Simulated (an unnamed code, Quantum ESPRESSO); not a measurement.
# honeycomb BP, 1 layer: response to a perpendicular field, part 6 of 6

How does honeycomb BP, 1 layer respond to a gate-like field without added charge?

Quantum ESPRESSO 7.5; plane-wave DFT, RPBE, GBRV ultrasoft pseudopotentials made under PBE; geometry and cross-check by the unnamed code with PAW datasets.

So far. Step 14 (Density by pp.x): The density integrates to 8.000 electrons, as the 8 of the input ask. Step 19 (The same in the unnamed code: field 0.1 V/Å): At 0.1 V/Å the unnamed code's dipole is 0.0132 e Å against 0.0131 from pw.x, under another functional.

## Step 22: SCF with pw.x, with K_POINTS = [6, 6, 1] and conv_thr = 1e-05

How much does a setting matter? One run is repeated with a change.

Level of this step: plane-wave DFT, RPBE, GBRV ultrasoft pseudopotentials made under PBE (Quantum ESPRESSO 7.5). input_dft overrides the functional of the files.

Contents of f1.w0.in:

```
&control
  prefix = 'f1.w0'
  outdir = './out'
  pseudo_dir = './pseudo'
  calculation = 'scf'
  tprnfor = .true.
  tefield = .true.
  dipfield = .true.
/
&system
  ibrav = 0
  nat = 2
  ntyp = 2
  ecutwfc = 40
  ecutrho = 200
  input_dft = 'rpbe'
  occupations = 'smearing'
  smearing = 'fd'
  degauss = 0.004
  edir = 3
  emaxpos = 0.97
  eopreg = 0.04
  eamp = 0.00194469
/
&electrons
  conv_thr = 1e-05
  mixing_beta = 0.4
  electron_maxstep = 120
  mixing_mode = 'plain'
/
ATOMIC_SPECIES
  P   30.9738  p_pbe_v1.5.uspp.F.UPF
  B   10.8100  b_pbe_v1.4.uspp.F.UPF
CELL_PARAMETERS angstrom
  3.21398541805985 0.00000000000000 0.00000000000000
  -1.60699270902992 2.78339301943258 0.00000000000000
  0.00000000000000 0.00000000000000 17.00000000000000
ATOMIC_POSITIONS crystal
  P   0.666666666667 0.333333333333 0.500000006271
  B   0.333333333333 0.666666666667 0.499999993729
K_POINTS automatic
  6 6 1 0 0 0
```

The run is started by

```bash
OMP_NUM_THREADS=1 mpirun -n 2 pw.x -nk 2 -in f1.w0.in > f1.w0.out
```

What it wrote:

```text
[banner, memory and clock lines left out]
Program PWSCF v.7.5 starts
[citation notice left out]

[...]
bravais-lattice index     =            0
     lattice parameter (alat)  =       6.0736  a.u.
     unit-cell volume          =    1026.2755 (a.u.)^3
     number of atoms/cell      =            2
     number of atomic types    =            2
     number of electrons       =         8.00
     number of Kohn-Sham states=            8
     kinetic-energy cutoff     =      40.0000  Ry
     charge density cutoff     =     200.0000  Ry
     scf convergence threshold =      1.0E-05
     mixing beta               =       0.4000
     number of iterations used =            8  plain     mixing
     Exchange-correlation= RPBE
                           (   1   4  44   4   0   0   0)

[...]
PseudoPot. # 1 for P  read from file:
     ./pseudo/p_pbe_v1.5.uspp.F.UPF
     Pseudo is Ultrasoft + core correction, Zval =  5.0
     Generated by new atomic code, or converted to UPF format
     Using radial grid of  903 points,  6 beta functions with:
                l(1) =   0
                l(2) =   0
                l(3) =   1
                l(4) =   1
                l(5) =   2
                l(6) =   2
     Q(r) pseudized with  8 coefficients,  rinner =    1.300   1.300   1.300
                                                       1.300   1.300

     PseudoPot. # 2 for B  read from file:
     ./pseudo/b_pbe_v1.4.uspp.F.UPF
     Pseudo is Ultrasoft + core correction, Zval =  3.0
     Generated by new atomic code, or converted to UPF format
     Using radial grid of  781 points,  4 beta functions with:
                l(1) =   0
                l(2) =   0
                l(3) =   1
                l(4) =   1
     Q(r) pseudized with  8 coefficients,  rinner =    1.100   1.100   1.100

     atomic species   valence    mass     pseudopotential
     P                 5.00    30.97380     P ( 1.00)
     B                 3.00    10.81000     B ( 1.00)

     No symmetry found

[...]
number of k points=    20  Fermi-Dirac smearing, width (Ry)=  0.0040
[...]
Dense  grid:    49123 G-vectors     FFT dimensions: (  27,  27, 150)

     Smooth grid:    35133 G-vectors     FFT dimensions: (  25,  25, 135)

     Initial potential from superposition of free atoms

     starting charge       7.9996, renormalised to       8.0000

     negative rho (up, down):  5.349E-05 0.000E+00

     Adding external electric field

     Computed dipole along edir(3) :
        Dipole               -0.0000 Ry au,         -0.0000 Debye
        Dipole field         -0.0000 Ry au,

        E field amplitude [Ha a.u.]:  1.9447E-03
        Potential amp.        0.1199 Ry
        Total length         30.8403 bohr

     Starting wfcs are    8 randomized atomic wfcs

     Self-consistent Calculation

     iteration #  1     ecut=    40.00 Ry     beta= 0.40
     Davidson diagonalization with overlap
     ethr =  1.00E-02,  avg # of iterations =  5.1

     negative rho (up, down):  7.345E-05 0.000E+00

     Adding external electric field

     Computed dipole along edir(3) :
        Dipole                0.0265 Ry au,          0.0675 Debye
        Dipole field          0.0003 Ry au,

        E field amplitude [Ha a.u.]:  1.9447E-03
        Potential amp.        0.0999 Ry
        Total length         30.8403 bohr

     total energy              =     -21.93143068 Ry
     estimated scf accuracy    <       0.17658808 Ry

     iteration #  2     ecut=    40.00 Ry     beta= 0.40
[...]
negative rho (up, down):  9.593E-05 0.000E+00

[...]
Dipole                0.0193 Ry au,          0.0489 Debye
[...]
E field amplitude [Ha a.u.]:  1.9447E-03
[...]
total energy              =     -21.94834426 Ry
     estimated scf accuracy    <       0.02233167 Ry

     iteration #  3     ecut=    40.00 Ry     beta= 0.40
[...]
negative rho (up, down):  1.179E-04 0.000E+00

[...]
Dipole                0.0285 Ry au,          0.0726 Debye
[...]
E field amplitude [Ha a.u.]:  1.9447E-03
[...]
total energy              =     -21.94862537 Ry
     estimated scf accuracy    <       0.00447918 Ry

     iteration #  4     ecut=    40.00 Ry     beta= 0.40
[...]
negative rho (up, down):  1.251E-04 0.000E+00

[...]
Dipole                0.0209 Ry au,          0.0532 Debye
[...]
E field amplitude [Ha a.u.]:  1.9447E-03
[...]
total energy              =     -21.94913410 Ry
     estimated scf accuracy    <       0.00024447 Ry

     iteration #  5     ecut=    40.00 Ry     beta= 0.40
[...]
negative rho (up, down):  1.308E-04 0.000E+00

[...]
Dipole                0.0250 Ry au,          0.0636 Debye
[...]
E field amplitude [Ha a.u.]:  1.9447E-03
[...]
total energy              =     -21.94921603 Ry
     estimated scf accuracy    <       0.00005942 Ry

     iteration #  6     ecut=    40.00 Ry     beta= 0.40
[...]
negative rho (up, down):  1.370E-04 0.000E+00

[...]
Dipole                0.0249 Ry au,          0.0633 Debye
[...]
E field amplitude [Ha a.u.]:  1.9447E-03
[...]
End of self-consistent calculation

          k = 0.0000 0.0000 0.0000 (  4361 PWs)   bands (ev):

   -16.5715  -7.0028  -4.5831  -4.5830   0.7903   1.7543   1.7544   1.7934

          k = 0.0000 0.1925 0.0000 (  4353 PWs)   bands (ev):

   -16.1538  -6.5495  -6.3722  -5.2550   1.0556   1.4046   2.3352   2.7085

[...]
the Fermi energy is    -2.4362 ev

!    total energy              =     -21.94923001 Ry
     estimated scf accuracy    <       0.00000477 Ry
     smearing contrib. (-TS)   =      -0.00000176 Ry
     internal energy E=F+TS    =     -21.94922825 Ry

     The total energy is F=E-TS. E is the sum of the following terms:
     one-electron contribution =    -100.73264985 Ry
     hartree contribution      =      51.48729951 Ry
     xc contribution           =      -8.89610162 Ry
     ewald contribution        =      36.19231294 Ry
     electric field correction =      -0.00008923 Ry

     convergence has been achieved in   6 iterations

     negative rho (up, down):  1.370E-04 0.000E+00

     Forces acting on atoms (cartesian axes, Ry/au):

     atom    1 type  1   force =     0.00001048   -0.00001447    0.00004856
     atom    2 type  2   force =    -0.00001048    0.00001447   -0.00004856

     Total force =     0.000073     Total SCF correction =     0.000117
     SCF correction compared to forces is large: reduce conv_thr to get better values

[...]
```

The changed values were drawn from a wide range, not chosen for quality; the comparison shows what they did here together.

Beside the run it was changed from:

| quantity | this run | unchanged run | difference |
| --- | --- | --- | --- |
| dipole along the normal (e·Å) | 0.01318 | 0.01314 | 4.2e-5 |
| free energy (eV) | -298.6345 | -298.6446 | 0.010 |
| SCF iterations | 6 | 9 |  |

The free energy moves by +5.1 meV an atom.

This run starts from superposed atoms, the unchanged one from a saved density, so their iteration counts don't compare.

The physical values in this table move by up to 0.32 %.

## Step 23: SCF with pw.x, with degauss = 0.1

One more run, with a changed input.

Contents of f1.bad.in:

```
&control
  prefix = 'f1.bad'
  outdir = './out'
  pseudo_dir = './pseudo'
  calculation = 'scf'
  tprnfor = .true.
  tefield = .true.
  dipfield = .true.
/
&system
  ibrav = 0
  nat = 2
  ntyp = 2
  ecutwfc = 40
  ecutrho = 200
  input_dft = 'rpbe'
  occupations = 'smearing'
  smearing = 'fd'
  degauss = 0.1
  edir = 3
  emaxpos = 0.97
  eopreg = 0.04
  eamp = 0.00194469
/
&electrons
  conv_thr = 1e-09
  mixing_beta = 0.4
  electron_maxstep = 100
  mixing_mode = 'plain'
/
ATOMIC_SPECIES
  P   30.9738  p_pbe_v1.5.uspp.F.UPF
  B   10.8100  b_pbe_v1.4.uspp.F.UPF
CELL_PARAMETERS angstrom
  3.21398541805985 0.00000000000000 0.00000000000000
  -1.60699270902992 2.78339301943258 0.00000000000000
  0.00000000000000 0.00000000000000 17.00000000000000
ATOMIC_POSITIONS crystal
  P   0.666666666667 0.333333333333 0.500000006271
  B   0.333333333333 0.666666666667 0.499999993729
K_POINTS automatic
  12 12 1 0 0 0
```

The run is started by

```bash
OMP_NUM_THREADS=1 mpirun -n 2 pw.x -nk 2 -in f1.bad.in > f1.bad.out
```

What it wrote:

```text
[banner, memory and clock lines left out]
Program PWSCF v.7.5 starts
[citation notice left out]

[...]
bravais-lattice index     =            0
     lattice parameter (alat)  =       6.0736  a.u.
     unit-cell volume          =    1026.2755 (a.u.)^3
     number of atoms/cell      =            2
     number of atomic types    =            2
     number of electrons       =         8.00
     number of Kohn-Sham states=            8
     kinetic-energy cutoff     =      40.0000  Ry
     charge density cutoff     =     200.0000  Ry
     scf convergence threshold =      1.0E-09
     mixing beta               =       0.4000
     number of iterations used =            8  plain     mixing
     Exchange-correlation= RPBE
                           (   1   4  44   4   0   0   0)

[...]
PseudoPot. # 1 for P  read from file:
     ./pseudo/p_pbe_v1.5.uspp.F.UPF
     Pseudo is Ultrasoft + core correction, Zval =  5.0
     Generated by new atomic code, or converted to UPF format
     Using radial grid of  903 points,  6 beta functions with:
                l(1) =   0
                l(2) =   0
                l(3) =   1
                l(4) =   1
                l(5) =   2
                l(6) =   2
     Q(r) pseudized with  8 coefficients,  rinner =    1.300   1.300   1.300
                                                       1.300   1.300

     PseudoPot. # 2 for B  read from file:
     ./pseudo/b_pbe_v1.4.uspp.F.UPF
     Pseudo is Ultrasoft + core correction, Zval =  3.0
     Generated by new atomic code, or converted to UPF format
     Using radial grid of  781 points,  4 beta functions with:
                l(1) =   0
                l(2) =   0
                l(3) =   1
                l(4) =   1
     Q(r) pseudized with  8 coefficients,  rinner =    1.100   1.100   1.100

     atomic species   valence    mass     pseudopotential
     P                 5.00    30.97380     P ( 1.00)
     B                 3.00    10.81000     B ( 1.00)

     No symmetry found

[...]
number of k points=    74  Fermi-Dirac smearing, width (Ry)=  0.1000
[...]
Dense  grid:    49123 G-vectors     FFT dimensions: (  27,  27, 150)

     Smooth grid:    35133 G-vectors     FFT dimensions: (  25,  25, 135)

     Initial potential from superposition of free atoms

     starting charge       7.9996, renormalised to       8.0000

     negative rho (up, down):  5.349E-05 0.000E+00

     Adding external electric field

     Computed dipole along edir(3) :
        Dipole               -0.0000 Ry au,         -0.0000 Debye
        Dipole field         -0.0000 Ry au,

        E field amplitude [Ha a.u.]:  1.9447E-03
        Potential amp.        0.1199 Ry
        Total length         30.8403 bohr

     Starting wfcs are    8 randomized atomic wfcs

     Self-consistent Calculation

     iteration #  1     ecut=    40.00 Ry     beta= 0.40
     Davidson diagonalization with overlap
     ethr =  1.00E-02,  avg # of iterations =  5.3

     negative rho (up, down):  5.829E-05 0.000E+00

     Adding external electric field

     Computed dipole along edir(3) :
        Dipole                0.0299 Ry au,          0.0759 Debye
        Dipole field          0.0004 Ry au,

        E field amplitude [Ha a.u.]:  1.9447E-03
        Potential amp.        0.0974 Ry
        Total length         30.8403 bohr

     total energy              =     -22.03398745 Ry
     estimated scf accuracy    <       0.17982344 Ry

     iteration #  2     ecut=    40.00 Ry     beta= 0.40
[...]
negative rho (up, down):  4.368E-05 0.000E+00

[...]
Dipole                0.0249 Ry au,          0.0632 Debye
[...]
E field amplitude [Ha a.u.]:  1.9447E-03
[...]
total energy              =     -22.05285955 Ry
     estimated scf accuracy    <       0.01582504 Ry

     iteration #  3     ecut=    40.00 Ry     beta= 0.40
[...]
negative rho (up, down):  2.679E-06 0.000E+00

[...]
Dipole                0.0890 Ry au,          0.2261 Debye
[...]
E field amplitude [Ha a.u.]:  1.9447E-03
[...]
total energy              =     -22.05529309 Ry
     estimated scf accuracy    <       0.00310001 Ry

     iteration #  4     ecut=    40.00 Ry     beta= 0.40
[...]
c_bands:  1 eigenvalues not converged
[...]
negative rho (up, down):  5.418E-08 0.000E+00

[...]
Dipole                0.0760 Ry au,          0.1932 Debye
[...]
E field amplitude [Ha a.u.]:  1.9447E-03
[...]
total energy              =     -22.05546009 Ry
     estimated scf accuracy    <       0.00083676 Ry

     iteration #  5     ecut=    40.00 Ry     beta= 0.40
[...]
negative rho (up, down):  2.488E-08 0.000E+00

[...]
Dipole                0.0895 Ry au,          0.2275 Debye
[...]
E field amplitude [Ha a.u.]:  1.9447E-03
[...]
total energy              =     -22.05562917 Ry
     estimated scf accuracy    <       0.00013360 Ry

     iteration #  6     ecut=    40.00 Ry     beta= 0.40
[...]
negative rho (up, down):  1.589E-08 0.000E+00

[...]
Dipole                0.0897 Ry au,          0.2279 Debye
[...]
E field amplitude [Ha a.u.]:  1.9447E-03
[...]
total energy              =     -22.05565621 Ry
     estimated scf accuracy    <       0.00000528 Ry

     iteration #  7     ecut=    40.00 Ry     beta= 0.40
[...]
negative rho (up, down):  1.376E-08 0.000E+00

[...]
Dipole                0.0891 Ry au,          0.2264 Debye
[...]
E field amplitude [Ha a.u.]:  1.9447E-03
[...]
total energy              =     -22.05566139 Ry
     estimated scf accuracy    <       0.00000153 Ry

     iteration #  8     ecut=    40.00 Ry     beta= 0.40
[...]
negative rho (up, down):  1.290E-08 0.000E+00

[...]
Dipole                0.0895 Ry au,          0.2275 Debye
[...]
E field amplitude [Ha a.u.]:  1.9447E-03
[...]
total energy              =     -22.05566188 Ry
     estimated scf accuracy    <       0.00000005 Ry

     iteration #  9     ecut=    40.00 Ry     beta= 0.40
[...]
negative rho (up, down):  1.260E-08 0.000E+00

[...]
Dipole                0.0894 Ry au,          0.2273 Debye
[...]
E field amplitude [Ha a.u.]:  1.9447E-03
[...]
total energy              =     -22.05566205 Ry
     estimated scf accuracy    <       0.00000001 Ry

     iteration # 10     ecut=    40.00 Ry     beta= 0.40
[...]
negative rho (up, down):  1.250E-08 0.000E+00

[...]
Dipole                0.0894 Ry au,          0.2274 Debye
[...]
E field amplitude [Ha a.u.]:  1.9447E-03
[...]
total energy              =     -22.05566214 Ry
     estimated scf accuracy    <          1.7E-09 Ry

     iteration # 11     ecut=    40.00 Ry     beta= 0.40
[...]
negative rho (up, down):  1.244E-08 0.000E+00

[...]
Dipole                0.0894 Ry au,          0.2272 Debye
[...]
E field amplitude [Ha a.u.]:  1.9447E-03
[...]
End of self-consistent calculation

          k = 0.0000 0.0000 0.0000 (  4361 PWs)   bands (ev):

   -17.2617  -7.6243  -5.2615  -5.2615   0.4774   1.0804   1.0804   1.4420

          k = 0.0000 0.0962 0.0000 (  4359 PWs)   bands (ev):

   -17.1569  -7.5107  -5.7947  -5.4638   0.5742   0.9254   1.5071   1.5845

[...]
the Fermi energy is    -3.1399 ev

!    total energy              =     -22.05566226 Ry
     estimated scf accuracy    <          2.5E-10 Ry
     smearing contrib. (-TS)   =      -0.27967978 Ry
     internal energy E=F+TS    =     -21.77598248 Ry

     The total energy is F=E-TS. E is the sum of the following terms:
     one-electron contribution =    -100.17936877 Ry
     hartree contribution      =      51.07231748 Ry
     xc contribution           =      -8.86099431 Ry
     ewald contribution        =      36.19231294 Ry
     electric field correction =      -0.00024981 Ry

     convergence has been achieved in  11 iterations

     negative rho (up, down):  1.244E-08 0.000E+00

     Forces acting on atoms (cartesian axes, Ry/au):

     atom    1 type  1   force =     0.00000011   -0.00000014    0.00005110
     atom    2 type  2   force =    -0.00000011    0.00000014   -0.00005110

     Total force =     0.000072     Total SCF correction =     0.000030
     SCF correction compared to forces is large: reduce conv_thr to get better values

[...]
```

Residual by cycle:

cycle, log10 residual and a bar from the least value:
```
        1       -0.7 ##############################
        2       -1.8 ##########################
        3       -2.5 ########################
        4       -3.1 ######################
        5       -3.9 ###################
        6       -5.3 ###############
        7       -5.8 #############
        8       -7.3 ########
        9       -8.0 #####
       10       -8.8 ###
       11       -9.6
```

The cycle converged. A setting was moved off its sound value on purpose, so this run is a test.

The fault put into the input: a smearing typed in eV where Ry are read (system.degauss = 0.1).

Beside the run it was changed from:

| quantity | this run | unchanged run | difference |
| --- | --- | --- | --- |
| dipole along the normal (e·Å) | 0.04730 | 0.01314 | 0.034 |
| free energy (eV) | -300.0826 | -298.6446 | -1.4 |
| SCF iterations | 11 | 9 |  |

The free energy moves by -7.2e+02 meV an atom.

This run starts from superposed atoms, the unchanged one from a saved density, so their iteration counts don't compare.

The free energy holds the smearing's entropy term, so it moves with degauss by construction.

The physical values in this table move by up to 2.6e+02 %.

## Step 24: The arithmetic

α = Δp/E = (0.01314 − (0.00000)) e Å / 0.1 V/Å = 0.1314 e Å²/V; times e/(4πε₀) = 14.40 V Å this is 1.892 Å³. With A = 8.946 Å², 4πα/A = 2.657 Å.

## Step 25: Results

| Quantity | Value |
| --- | --- |
| polarisability along the normal, a cell | 1.89 Å³ |
| sheet polarisability 4πα/A | 2.66 Å |
| dipole without a field | 0 e·Å |
| Kohn-Sham ionisation potential, upper face | 5.06 eV |
| gap along the path at 0 V/Å | 0.93 eV |
| gap along the path at 0.2 V/Å | 0.93 eV |
| gap along the path at -0.2 V/Å | 0.93 eV |

In words: The sheet answers a field with a polarisability of 1.89 Å³ a cell, or 4πα/A = 2.66 Å (RPBE, GBRV ultrasoft (made under PBE)). In pw.x the dipole follows the field linearly over the range tried. A perfect conductor 2.66 Å thick would screen alike; the outer atoms lie 0.00 Å apart. At 0.1 V/Å the sheet takes 0.266 eV off the potential drop. At 0.2 V/Å the gap along the path is unchanged within 0.01 eV. Quantum ESPRESSO and the unnamed code give 1.892 and 1.900 Å³ for the polarisability (pw.x from 0 and 0.1 V/Å, the unnamed code from ±0.1 V/Å, under PBE), which agree. The ions stay at their zero-field places, so this is the electrons' response alone. Semilocal gaps are too small, and in strong fields empty levels can belong to the vacuum.

[Logs are printed without paths, hosts, clocks, repeated set-up lines and the standing remarks that a program may print on its own settings, such as how far it seeks lower states.]

[Hosts, paths, dates, database ids (printed as entryN), source tags and the programs' standing remarks are cut or masked in the printed files.]

[Maps of the electrostatic potential energy from the unnamed code leave out the sawtooth potential of an applied field or a dipole correction, so their vacuum need not be flat; planar profiles and work functions include it.]
